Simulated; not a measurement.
**TaN (P-62m) under uniaxial strain along c**

Aim: how do the optical modes of TaN (P-62m) shift and split under this strain?

Calculated with an electronic-structure code; DFT PBEsol, scalar-relativistic, plane waves, PAW; PAW set soft_1.

### Step 1. Set-up

The structure is hexagonal, space group P-62m (No. 189). Conventional cell: a = 5.196 Å, b = 5.196 Å, c = 2.911 Å, α = 90.00°, β = 90.00°, γ = 120.00°. Nearest to N lie 5 Ta at 2.04 to 2.16 Å. Nearest to Ta lie 6 N at 2.16 Å. Ta has 3 N at 2.04 Å nearest. Farther neighbours and most contacts between anions are not listed.

Coordinates:

```cif
data_structure
_symmetry_space_group_name_H-M 'P-62m'
_symmetry_Int_Tables_number 189
_cell_length_a 5.1960
_cell_length_b 5.1960
_cell_length_c 2.9110
_cell_angle_alpha 90.000
_cell_angle_beta 90.000
_cell_angle_gamma 120.000
_cell_volume 68.06
loop_
_atom_site_label
_atom_site_type_symbol
_atom_site_symmetry_multiplicity
_atom_site_Wyckoff_symbol
_atom_site_fract_x
_atom_site_fract_y
_atom_site_fract_z
_atom_site_occupancy
N1 N 3 f 0.39285 0.00000 0.00000 1
Ta1 Ta 2 d 0.33333 0.66667 0.50000 1
Ta2 Ta 1 a 0.00000 0.00000 0.00000 1
```

### Step 2. Bringing the structure to rest

Harmonic phonons are second derivatives at a point where the forces vanish, and they are wanted at zero stress, so atoms and cell are relaxed first.

input.yaml

```yaml
crystal:
  lattice:
    - [5.196, 0.0, 0.0]
    - [-2.598, 4.4998679981, 0.0]
    - [0.0, 0.0, 2.911]
  atoms:
    - { symbol: "N", position: [0.39285, 0.0, 0.0] }
    - { symbol: "N", position: [0.60715, 0.60715, 0.0] }
    - { symbol: "N", position: [0.0, 0.39285, 0.0] }
    - { symbol: Ta, position: [0.33333333, 0.66666667, 0.5] }
    - { symbol: Ta, position: [0.66666667, 0.33333333, 0.5] }
    - { symbol: Ta, position: [0.0, 0.0, 0.0] }
kpoints:
  mp_grid: { grid: [9, 9, 12] }
hamiltonian:
  xc: pbesol
  pseudopotentials: { kind: paw, paw: { folder: soft_1 }, xc_functional: pbe }
scf:
  occupations: { method: gaussian, width: 0.1 }
output:
  forces: true
  stress: true
  eigenvalues: true
relax:
  adjacent_minimum: "off"
  f_tol: 0.005
  max_steps: 80
  cell: { stress_tol: 0.05 }
```

Started as:

```
$ dft run input.yaml --threads 8 --pin off --max-ram 16384MiB --backend cpu --events-out ev --progress --plain --runs-dir out
```

Numbers of over 12 decimals in the logs are rounded to 6 here.

Output:

```text
Engine: dft, aarch64-unknown-linux-gnu
Pseudopotentials: kind: paw
Pseudopotential: N, paw, valence charge 5, recommended cutoff 420 eV (normal), soft_1/N.paw
Pseudopotential: Ta, paw, valence charge 13, recommended cutoff 420 eV (normal), soft_1/Ta.paw
Functional definition: PBEsol
  exchange = pbesol_x
  correlation = pbesol_c
Crystal: 6 atoms, lattice volume = 68.063 Å³
Basis set: ecut = 420 eV, 1287 PW (Γ), exchange–correlation on 72×72×40 points (8 copies of the dense FFT grid, shifted against one another)
Bands: 33, of which v1, the nominal top of the filled ones, is band 27 counted from 1 (26 counted from 0)
Symmetry: 12 space group operations
Space group: P-62m (ITA 189), of the structure as read, at distance tolerance 4.1e-5 Å
k-points: 84 of 972 (time reversal used)
Non-local potential: N, projectors of the file, l = 0: 2, l = 1: 2, l = 2: 1
Non-local potential: Ta, projectors of the file, l = 0: 3, l = 1: 2, l = 2: 2, l = 3: 1
PAW form: soft (Blöchl's): semilocal exchange-correlation on the pseudo side does not see the compensation charge
PAW frozen core: N, regenerated for the run's functional, and the local potential with it (the file was generated under x = pbe(κ = 0.804, μ = 0.219515), c = pbe(β = 0.066725))
PAW frozen core: Ta, regenerated for the run's functional, and the local potential with it (the file was generated under x = pbe(κ = 0.804, μ = 0.219515), c = pbe(β = 0.066725))
PAW one-centre angular grid: N, 110 points (default); XC on 64 Gauss nodes
PAW one-centre angular grid: Ta, 590 points (default); XC on 64 Gauss nodes
Initial density: superposition of atomic densities (chi_scale 0.1, normalization cell, long waves kept (reshape's long-wave potential 0.01 eV rms))
Initial wavefunctions: pseudopotential atomic-orbital guess
Functional: x = pbesol(κ = 0.804, μ = 0.123457), c = pbesol(β = 0.046)
SCF iter   1: F=—  HF=-30566.413052 eV  |F-HF|=—  |Δ(HF+E_count)|=         —  Δρ=6.39e-2  dr2=3.50e0  ethr=3.10e-3  ⟨swp⟩=4.9  Hψ=11185  notcnv=0
preconditioner: auto → Resta (q_TF=auto, 2.625 Å⁻¹)  ε∞=7.2  [insulator: Δε(μ)=0.128 eV  Ē_g=9.865 eV  σ=0.100 eV  W_gap=0.62  n_scr=26 (ndim 8)  ℏωp=24.7 eV  f_vac=0.000  D(μ)=0.21/eV (n_scr^D=0)  ε∞_Penn≈7.2]
SCF iter   2: F=—  HF=-30565.772344 eV  |F-HF|=—  |Δ(HF+E_count)|=   6.41e-1  Δρ=3.10e-2  dr2=3.09e-1  ethr=3.10e-3  ⟨swp⟩=2.1  Hψ=4902  notcnv=0  defer=128
preconditioner: auto → Kerker (q_TF=auto, 2.625 Å⁻¹)  [metal: Δε(μ)=0.009 eV  Ē_g=9.544 eV  σ=0.100 eV  W_gap=0.05  n_scr=26 (ndim 8)  ℏωp=24.7 eV  f_vac=0.000  D(μ)=0.38/eV (n_scr^D=0)]
SCF iter   3: F=—  HF=-30565.746999 eV  |F-HF|=—  |Δ(HF+E_count)|=   2.53e-2  Δρ=1.48e-2  dr2=7.95e-2  ethr=5.72e-4  ⟨swp⟩=1.1  Hψ=2650  notcnv=0  defer=128
SCF iter   4: F=—  HF=-30565.738957 eV  |F-HF|=—  |Δ(HF+E_count)|=   8.04e-3  Δρ=2.02e-3  dr2=2.82e-3  ethr=1.47e-4  ⟨swp⟩=2.4  Hψ=3994  notcnv=0  defer=128
SCF iter   5: F=—  HF=-30565.738558 eV  |F-HF|=—  |Δ(HF+E_count)|=   3.99e-4  Δρ=7.69e-4  dr2=4.04e-4  ethr=5.22e-6  ⟨swp⟩=2.0  Hψ=3551  notcnv=0  defer=128
SCF iter   6: F=—  HF=-30565.738475 eV  |F-HF|=—  |Δ(HF+E_count)|=   8.28e-5  Δρ=1.38e-4  dr2=1.46e-5  ethr=7.47e-7  ⟨swp⟩=2.0  Hψ=3847  notcnv=0  defer=128
SCF iter   7: F=—  HF=-30565.738482 eV  |F-HF|=—  |Δ(HF+E_count)|=   6.43e-6  Δρ=2.23e-5  dr2=3.61e-7  ethr=2.71e-8  ⟨swp⟩=2.0  Hψ=3975  notcnv=0  defer=128
SCF iter   8: F=-30565.738482 eV  HF=-30565.738482 eV  |F-HF|=5.55e-9  |Δ(HF+E_count)|=   3.51e-8  Δρ=4.37e-6  dr2=1.40e-8  ethr=1.85e-10  ⟨swp⟩=10.2  Hψ=11480  notcnv=0
SCF 1 converged in 8 iterations: F = -30565.738482 eV  dr2 = 1.40e-8
  greatest PAW one-centre occupation: 0.999 electrons in one spin orbital (limit 2), on the Ta atom at site 4 (counted from 0), in its partial waves of l = 0
relax step   1: F+E_penalty+E_count = -30565.73848171 eV  Δ(F+E_penalty+E_count) = +0.000e0 eV  max|allowed force component| = 1.852e-2 eV/Å  Δτ_max = 0.0000 Å  P = -3.925 GPa  Ω = 68.063 Å³  (8 SCF iters, dr2 threshold 1.00e-7 eV, accepted)
Crystal: 6 atoms, lattice volume = 66.915 Å³
Initial density: handed on by an earlier stage of this run
Initial wavefunctions: those handed on with the density
iter 1 solved again at ethr=9.97e-6 eV; its pass at ethr=3.10e-3 eV (dr2=5.38e-3 eV) is discarded
SCF iter   1: F=—  HF=-30565.750086 eV  |F-HF|=—  |Δ(HF+E_count)|=         —  Δρ=2.88e-3  dr2=5.32e-3  ethr=9.97e-6  ⟨swp⟩=1.5  Hψ=14861  notcnv=0
preconditioner: auto → Kerker (q_TF=auto, 2.633 Å⁻¹)  [metal: Δε(μ)=0.084 eV  Ē_g=9.669 eV  σ=0.100 eV  W_gap=0.45  n_scr=26 (ndim 8)  ℏωp=24.9 eV  f_vac=0.000  D(μ)=0.32/eV (n_scr^D=0)]
SCF iter   2: F=—  HF=-30565.748746 eV  |F-HF|=—  |Δ(HF+E_count)|=   1.34e-3  Δρ=8.45e-4  dr2=4.92e-4  ethr=9.86e-6  ⟨swp⟩=2.0  Hψ=3854  notcnv=0
SCF iter   3: F=—  HF=-30565.748618 eV  |F-HF|=—  |Δ(HF+E_count)|=   1.28e-4  Δρ=4.09e-4  dr2=1.19e-4  ethr=9.11e-7  ⟨swp⟩=1.9  Hψ=3354  notcnv=0
SCF iter   4: F=—  HF=-30565.748578 eV  |F-HF|=—  |Δ(HF+E_count)|=   3.94e-5  Δρ=6.34e-5  dr2=2.50e-6  ethr=2.20e-7  ⟨swp⟩=2.2  Hψ=3939  notcnv=0
SCF iter   5: F=-30565.748578 eV  HF=-30565.748578 eV  |F-HF|=8.12e-8  |Δ(HF+E_count)|=   2.86e-7  Δρ=1.66e-5  dr2=2.02e-7  ethr=1.11e-9  ⟨swp⟩=6.0  Hψ=11171  notcnv=0
SCF 2 converged in 5 iterations: F = -30565.748578 eV  dr2 = 2.02e-7
relax step   2: F+E_penalty+E_count = -30565.74857804 eV  Δ(F+E_penalty+E_count) = -1.010e-2 eV  max|allowed force component| = 4.393e-2 eV/Å  Δτ_max = 0.0011 Å  P = +1.772 GPa  Ω = 66.915 Å³  energy of the carried Pulay correction = +1.923e-3 eV  (5 SCF iters, dr2 threshold 6.00e-7 eV, accepted)
Crystal: 6 atoms, lattice volume = 67.216 Å³
iter 1 solved again at ethr=9.56e-7 eV; its pass at ethr=3.10e-3 eV (dr2=5.16e-4 eV) is discarded
SCF iter   1: F=—  HF=-30565.750407 eV  |F-HF|=—  |Δ(HF+E_count)|=         —  Δρ=8.47e-4  dr2=5.04e-4  ethr=9.56e-7  ⟨swp⟩=2.7  Hψ=14321  notcnv=0
preconditioner: auto → Kerker (q_TF=auto, 2.631 Å⁻¹)  [metal: Δε(μ)=0.047 eV  Ē_g=9.616 eV  σ=0.100 eV  W_gap=0.26  n_scr=26 (ndim 8)  ℏωp=24.8 eV  f_vac=0.000  D(μ)=0.35/eV (n_scr^D=0)]
SCF iter   2: F=—  HF=-30565.750299 eV  |F-HF|=—  |Δ(HF+E_count)|=   1.08e-4  Δρ=3.77e-4  dr2=1.03e-4  ethr=9.33e-7  ⟨swp⟩=2.0  Hψ=3473  notcnv=0
SCF iter   3: F=—  HF=-30565.750265 eV  |F-HF|=—  |Δ(HF+E_count)|=   3.34e-5  Δρ=1.47e-4  dr2=1.70e-5  ethr=1.90e-7  ⟨swp⟩=2.0  Hψ=3090  notcnv=0
SCF iter   4: F=—  HF=-30565.750259 eV  |F-HF|=—  |Δ(HF+E_count)|=   6.20e-6  Δρ=3.42e-5  dr2=7.32e-7  ethr=3.15e-8  ⟨swp⟩=2.0  Hψ=3974  notcnv=0
SCF iter   5: F=-30565.750259 eV  HF=-30565.750259 eV  |F-HF|=7.80e-9  |Δ(HF+E_count)|=   1.74e-7  Δρ=8.95e-6  dr2=3.61e-8  ethr=1.11e-9  ⟨swp⟩=5.2  Hψ=10341  notcnv=0
SCF 3 converged in 5 iterations: F = -30565.750259 eV  dr2 = 3.61e-8
relax step   3: F+E_penalty+E_count = -30565.75025881 eV  Δ(F+E_penalty+E_count) = -1.681e-3 eV  max|allowed force component| = 1.216e-3 eV/Å  Δτ_max = 0.0024 Å  P = +0.104 GPa  Ω = 67.216 Å³  energy of the carried Pulay correction = +1.414e-3 eV  (5 SCF iters, dr2 threshold 6.00e-7 eV, accepted)
[...]
relax step   4: F+E_penalty+E_count = -30565.75037625 eV  Δ(F+E_penalty+E_count) = -1.174e-4 eV  max|allowed force component| = 6.884e-3 eV/Å  Δτ_max = 0.0010 Å  P = -0.079 GPa  Ω = 67.263 Å³  energy of the carried Pulay correction = +1.335e-3 eV  (4 SCF iters, dr2 threshold 5.00e-7 eV, accepted)
[...]
relax step   5: F+E_penalty+E_count = -30565.75039352 eV  Δ(F+E_penalty+E_count) = -1.727e-5 eV  max|allowed force component| = 7.718e-3 eV/Å  Δτ_max = 0.0008 Å  P = -0.059 GPa  Ω = 67.255 Å³  energy of the carried Pulay correction = +1.349e-3 eV  (4 SCF iters, dr2 threshold 2.63e-8 eV, accepted)
[...]
relax step   6: F+E_penalty+E_count = -30565.75041957 eV  Δ(F+E_penalty+E_count) = -2.606e-5 eV  max|allowed force component| = 3.659e-5 eV/Å  Δτ_max = 0.0003 Å  P = +0.000 GPa  Ω = 67.244 Å³  energy of the carried Pulay correction = +1.367e-3 eV  (4 SCF iters, dr2 threshold 2.27e-8 eV, accepted)
Initial wavefunctions: pseudopotential atomic-orbital guess (no wavefunctions were taken with the density)
iter 1 solved again at ethr=1.55e-8 eV; its pass at ethr=3.10e-3 eV (dr2=8.39e-6 eV) is discarded
SCF iter   1: F=—  HF=-30565.749075 eV  |F-HF|=—  |Δ(HF+E_count)|=         —  Δρ=5.31e-5  dr2=2.72e-7  ethr=1.55e-8  ⟨swp⟩=3.5  Hψ=19770  notcnv=0
SCF iter   2: F=—  HF=-30565.749085 eV  |F-HF|=—  |Δ(HF+E_count)|=   1.01e-5  Δρ=2.76e-5  dr2=6.74e-8  ethr=5.03e-10  ⟨swp⟩=2.0  Hψ=3878  notcnv=0
SCF iter   3: F=—  HF=-30565.749085 eV  |F-HF|=—  |Δ(HF+E_count)|=   7.29e-8  Δρ=6.32e-6  dr2=3.75e-9  ethr=1.25e-10  ⟨swp⟩=2.7  Hψ=4174  notcnv=0
SCF iter   4: F=—  HF=-30565.749085 eV  |F-HF|=—  |Δ(HF+E_count)|=   3.77e-9  Δρ=4.32e-7  dr2=8.06e-11  ethr=6.95e-12  ⟨swp⟩=2.0  Hψ=3890  notcnv=0
SCF iter   5: F=-30565.749085 eV  HF=-30565.749085 eV  |F-HF|=3.64e-12  |Δ(HF+E_count)|=  7.28e-12  Δρ=5.22e-8  dr2=2.03e-12  ethr=1.00e-12  ⟨swp⟩=4.7  Hψ=9338  notcnv=0
SCF 7 converged in 5 iterations: F = -30565.749085 eV  dr2 = 2.03e-12
relax step   7: F+E_penalty+E_count = -30565.74908532 eV  Δ(F+E_penalty+E_count) = +1.334e-3 eV  max|allowed force component| = 1.078e-4 eV/Å  Δτ_max = 0.0000 Å  P = -0.031 GPa  Ω = 67.244 Å³  stress off target by 3.47e-2 GPa  SCF on the basis re-selected at this cell (its energy is not comparable with the rows above)  (5 SCF iters)
basis re-selected at this cell: Δ(F+E_penalty+E_count) = +1.334e-3 eV, ΔP = -0.031 GPa vs the last step (what re-selecting the basis moved, of the pressure what is left beyond the Pulay correction that the steps carried, after the strain that the cell walked since its last selection, with what the two solves' SCF thresholds leave and, on support functions, any second-order correction that the steps lacked; it is no m [...]
SCF converged after 5 iterations
Free energy (F): -30565.749085 eV
Harris-Foulkes:  -30565.749085 eV  (|F-HF|=3.64e-12)
Internal energy: -30565.747383 eV  (E = F + TS)
E sigma→0 (E₀):  -30565.748234 eV
Entropy (-TS):   -0.001702 eV (-0.284 meV/atom)
Fermi energy:    19.796301 eV
--- Per-component energies (eV) ---
  E_band       = -217.534199
  E_kinetic    = 1570.211636
  E_local      = -1969.889116  (includes V_loc(G=0)·N_el)
  E_nonlocal   = 80.193672
  E_hartree    = 703.881816
  E_xc         = -1136.042179
  E_vxc        = -929.271310  (∫ρ·V_xc dr)
  E_paw        = -24914.444903  (= ΣΔE_a)
  E_vpaw       = -376.545503  (= ΣTr[D̂ρ^β])
  E_aug_tail   = 0.002820  (compensation charges beyond the density's cutoff)
  E_ewald      = -4900.386563
  E_core_change = 0.725435  (= ΣΔE_core)
  E_smearing   = -0.001702  (= −TS)
  E_closure    = -0.000000  (closes the sum)
  Σ components = -30565.749085   (vs F -30565.749085, Δ=0.00e0)
--- Forces (eV/Å), atoms counted from 1 ---
  atom   1  N     -0.00010782    -0.00000000     0.00000000
  atom   2  N      0.00005391     0.00009337     0.00000000
  atom   3  N      0.00005391    -0.00009337     0.00000000
  atom   4  Ta    -0.00000000    -0.00000000     0.00000000
  atom   5  Ta    -0.00000000     0.00000000     0.00000000
  atom   6  Ta     0.00000000    -0.00000000    -0.00000000
  max |Σ_I F_I| component: 1.02e-16 eV/Å
--- Stress (GPa, compression-positive) ---
       -0.028737       0.000000      -0.000000
        0.000000      -0.028737       0.000000
       -0.000000       0.000000      -0.034664
  P = ⅓ Tr σ = -0.0307 GPa (-0.307 kbar)
--- Band table (eV; the first three rows and the last of 84) ---
  k-point 0: bands = [... 23 lower, 15.4429, 16.3823, 17.7677, 18.7825, 18.7825, 20.3173, 20.3173, 21.5684, ... 2 higher]
  k-point 1: bands = [... 23 lower, 15.0351, 16.6353, 18.1216, 18.4445, 18.4445, 20.7418, 20.7418, 21.6844, ... 2 higher]
  k-point 2: bands = [... 23 lower, 14.4557, 17.3824, 18.0371, 18.0371, 18.9450, 21.1856, 21.1856, 21.7216, ... 2 higher]
  k-point 83: bands = [... 23 lower, 15.6786, 17.1189, 17.1189, 18.0130, 22.2778, 22.2778, 22.3307, 22.3687, ... 2 higher]
--- Relaxed structure (6 steps of the walk, 6 accepted, 1 SCFs on fresh bases) ---
  F+E_penalty+E_count = -30565.74908532 eV   max|allowed force component| = 1.078e-4 eV/Å   (the final SCF, on the basis selected at the relaxed cell)
  cell:  # Å, volume = 67.2443 Å³
    - [5.178308, 0.0, 0.0]
    - [-2.589154, 4.484546, 0.0]
    - [0.0, 0.0, 2.895670]
  atoms:
    - { symbol: N, position: [0.393427, 0, 0.0] }
    - { symbol: N, position: [0.606573, 0.606573, 0.0] }
    - { symbol: N, position: [0.0, 0.393427, 0.0] }
    - { symbol: Ta, position: [0.333333, 0.666667, 0.500000] }
    - { symbol: Ta, position: [0.666667, 0.333333, 0.500000] }
    - { symbol: Ta, position: [0, 0, 0.0] }
```

The job ended after 14 s (8 threads of Arm Neoverse V2, shared host; peak memory 0.52 GiB).

Step by step:

| step | energy less that of the first step (eV) | largest force component (eV/Å) | pressure (GPa) | volume (Å³) |
| --- | --- | --- | --- | --- |
| 1 | 0.0000 | 0.0185 | -3.93 | 68.06 |
| 2 | -0.0101 | 0.0439 | 1.77 | 66.91 |
| 3 | -0.0118 | 0.0012 | 0.10 | 67.22 |
| 4 | -0.0119 | 0.0069 | -0.08 | 67.26 |
| 5 | -0.0119 | 0.0077 | -0.06 | 67.25 |
| 6 | -0.0119 | 0.0000 | 0.00 | 67.24 |
| 7* | -0.0106 | 0.0001 | -0.03 | 67.24 |

Relaxation steps marked * repeat the geometry before them on a plane-wave basis chosen anew for their cell, so energy and pressure can jump there.

The run keeps the 12 symmetry operations that it works with, so distortions that break them were not tested.

| conventional cell, symmetrised | before | after | change |
| --- | --- | --- | --- |
| a (Å) | 5.196 | 5.178 | -0.3 % |
| b (Å) | 5.196 | 5.178 | -0.3 % |
| c (Å) | 2.911 | 2.896 | -0.5 % |
| volume (Å³/atom) | 11.34 | 11.21 | -1.2 % |

Final coordinates:

```xyz
6
Lattice="5.1783 0.0000 0.0000 -2.5892 4.4845 0.0000 0.0000 0.0000 2.8957" Properties=species:S:1:pos:R:3 pbc="T T T"
N     2.0373    0.0000    0.0000
N     1.5705    2.7202    0.0000
N    -1.0186    1.7643    0.0000
Ta    0.0000    2.9897    1.4478
Ta    2.5892    1.4948    1.4478
Ta    0.0000    0.0000    0.0000
```

Numbers from this step:

```
pressure          : -0.03071 GPa
volume per atom   : 11.21 Å³
gap on the k-mesh : 0 eV
```

In this step the volume went from 11.34 to 11.21 Å³/atom.

### Step 3. Tight relaxation

Phonons need small forces and stress, so the relaxation is finished with tight tolerances on 9×9×12 k points.

input.yaml, the sections that differ from step 2:

```yaml
crystal:
  lattice:
    - [5.1783077745, 0.0, 0.0]
    - [-2.5891538873, 4.4845460814, 0.0]
    - [0.0, 0.0, 2.8956700627]
  atoms:
    - { symbol: "N", position: [0.3934270257, 0.0, 0.0] }
    - { symbol: "N", position: [0.6065729743, 0.6065729743, 0.0] }
    - { symbol: "N", position: [0.0, 0.3934270257, 0.0] }
    - { symbol: Ta, position: [0.3333333333, 0.6666666667, 0.5] }
    - { symbol: Ta, position: [0.6666666667, 0.3333333333, 0.5] }
    - { symbol: Ta, position: [0.0, 0.0, 0.0] }
scf:
  occupations: { method: methfessel_paxton, width: 0.2 }
relax:
  adjacent_minimum: "off"
  f_tol: 0.001
  max_steps: 60
  cell: { stress_tol: 0.01 }
# kpoints, hamiltonian, output: as in step 2
```

Output:

```text
[...]
Crystal: 6 atoms, lattice volume = 67.244 Å³
Basis set: ecut = 420 eV, 1287 PW (Γ), exchange–correlation on 72×72×40 points (8 copies of the dense FFT grid, shifted against one another)
Bands: 33, of which v1, the nominal top of the filled ones, is band 27 counted from 1 (26 counted from 0)
Symmetry: 12 space group operations
[...]
k-points: 84 of 972 (time reversal used)
[...]
cell:  # Å, volume = 67.2362 Å³
    - [5.177682, 2.8863944261493014e-11, 0.0]
    - [-2.588841, 4.484004, 0.0]
    - [0.0, 0.0, 2.896021]
  atoms:
    - { symbol: N, position: [0.393460, 0, 0.0] }
    - { symbol: N, position: [0.606540, 0.606540, 0.0] }
    - { symbol: N, position: [0.0, 0.393460, 0.0] }
    - { symbol: Ta, position: [0.333333, 0.666667, 0.5] }
    - { symbol: Ta, position: [0.666667, 0.333333, 0.5] }
    - { symbol: Ta, position: [0, 0, 0.0] }
[key lines of the parts left out:]
SCF converged after 4 iterations
Free energy (F): -30565.746969 eV
Fermi energy:    19.815178 eV
P = ⅓ Tr σ = -0.0039 GPa (-0.039 kbar)
```

It took 8.7 s on 8 threads; peak memory 0.51 GiB.

Little changed from the start: no atom moved by 0.005 Å and no cell edge by 0.1 %.

This step gave:

```
pressure : -0.003930 GPa
```

The largest force component left is 0.029 meV/Å and the pressure is -0.004 GPa, within the tolerances set. The cell now holds 11.21 Å³/atom.

(Continued in part 2 of 3.)

[Logs are printed without paths, hosts, clocks, repeated set-up lines and the standing remarks that a program may print on its own settings, such as how far it seeks lower states.]

[Hosts, paths, dates, database ids (printed as entryN), source tags and the programs' standing remarks are cut or masked in the printed files.]
